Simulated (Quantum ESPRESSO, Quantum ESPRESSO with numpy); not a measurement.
# ZnCd3Te4 (ordered alloy, x = 0.25, cubic ordering, run in its primitive cell, cell built by hand): Seebeck coefficient, 300 K against p-type doping, fitted and tested on a withheld row

The structure was built from a prototype and need not be the compound's stable phase.

System: ZnCd3Te4 (ordered alloy, x = 0.25, cubic ordering, run in its primitive cell, cell built by hand), 1 Zn, 3 Cd and 4 Te in the cell, space group P-43m. Cell as run: a = 6.392, b = 6.392, c = 6.392 Å, angles 90.0, 90.0, 90.0°, 8 atoms.

Method: DFT PBEsol, scalar-relativistic, plane waves, GBRV ultrasoft pseudopotentials (Quantum ESPRESSO 7.5). Settings shared by all rows: cutoff 45 Ry. The valence top is 3-fold degenerate, so holes have several branches whose masses depend on direction. Spin–orbit coupling, left out here, would split a branch off, which lowers the hole density of states and the p-type Seebeck coefficient. Semilocal functionals usually give gaps that are too small, and light masses that are too light along with them. Spin–orbit coupling is left out, which can shift and split bands of the heavier elements.

Mean of the diagonal.

Results; the value marked ? is withheld:

```csv
p-type doping (cm⁻³),"Seebeck coefficient, 300 K (μV/K)"
1.000e17,760.1
1.000e18,?
3.000e18,467.4
1.000e19,364.7
3.000e19,272.3
1.000e20,174.5
3.000e20,100.6
1.000e21,64.6
```

**Question.** Fit the rows given and predict the Seebeck coefficient, 300 K at p-type doping = 1.000e18 cm⁻³.

**Law.** For a non-degenerate semiconductor the Seebeck coefficient moves by (k/e) ln 10 = 198 μV/K for each decade of carriers, a straight line in log10 n. Only rows with |S| over 200 μV/K (a picked bound, near the onset of degeneracy) and past any maximum of |S| are used. In symbols, S = c0 + c1 log10 n, with Seebeck coefficient, 300 K in μV/K.

**Fit.** Least squares on 4 rows: the means are 18.4885 for log10 n and 466.125 for the value; the sums about the means are Sxx = 3.45453 and Sxy = -681.071. So c1 = Sxy/Sxx = -197.153 and c0 = 466.125 − c1 × 18.4885 = 4111.19.

| p-type doping (cm⁻³) | log10 n | computed | fit | computed − fit |
| --- | --- | --- | --- | --- |
| 1.000e17 | 17 | 760.1 | 759.59 | 0.51 |
| 3.000e18 | 18.477 | 467.4 | 468.39 | -0.99 |
| 1.000e19 | 19 | 364.7 | 365.28 | -0.58 |
| 3.000e19 | 19.477 | 272.3 | 271.24 | 1.06 |

The slope is -197 μV/K a decade, 99 % of the non-degenerate 198.

**Prediction.** At p-type doping = 1.000e18 cm⁻³, log10 n = 18, so the law predicts 562.44 μV/K. The computed value is 561.8 μV/K, 0.64 below the prediction (0.1 % of it). The row lies between fitted rows, so this is an interpolation. The miss is smaller than the rms residual of the fit, 0.82.

Wall times in the study that this comes from, which may hold more runs than are used here (Quantum ESPRESSO's pw.x, PBEsol, ZnCd3Te4, 8 atoms, cutoff 45 Ry), all on 4 MPI ranks of Arm Neoverse V1, shared host:

| run | k-mesh | dense mesh | runs | wall time |
| --- | --- | --- | --- | --- |
| SCF | 4×4×4 | – | 2 | 60 to 81 s each |
| cell relaxation | 4×4×4 | – | 1 | 8.7 min |
| states at fixed density | 8×8×8 | 8×8×8 | 1 | 2.3 min |
| bands at fixed density | – | – | 2 | 3.3 to 9.9 min each |

Each time is that of one step. Some steps read the files of earlier runs, which need not all be listed here.

[Launcher and loader lines and one remark on files are left out of these logs.]

[Logs are printed without paths, hosts, clocks, repeated set-up lines and the standing remarks that a program may print on its own settings, such as how far it seeks lower states.]

[Hosts, paths, dates, database ids (printed as entryN), source tags and the programs' standing remarks are cut or masked in the printed files.]
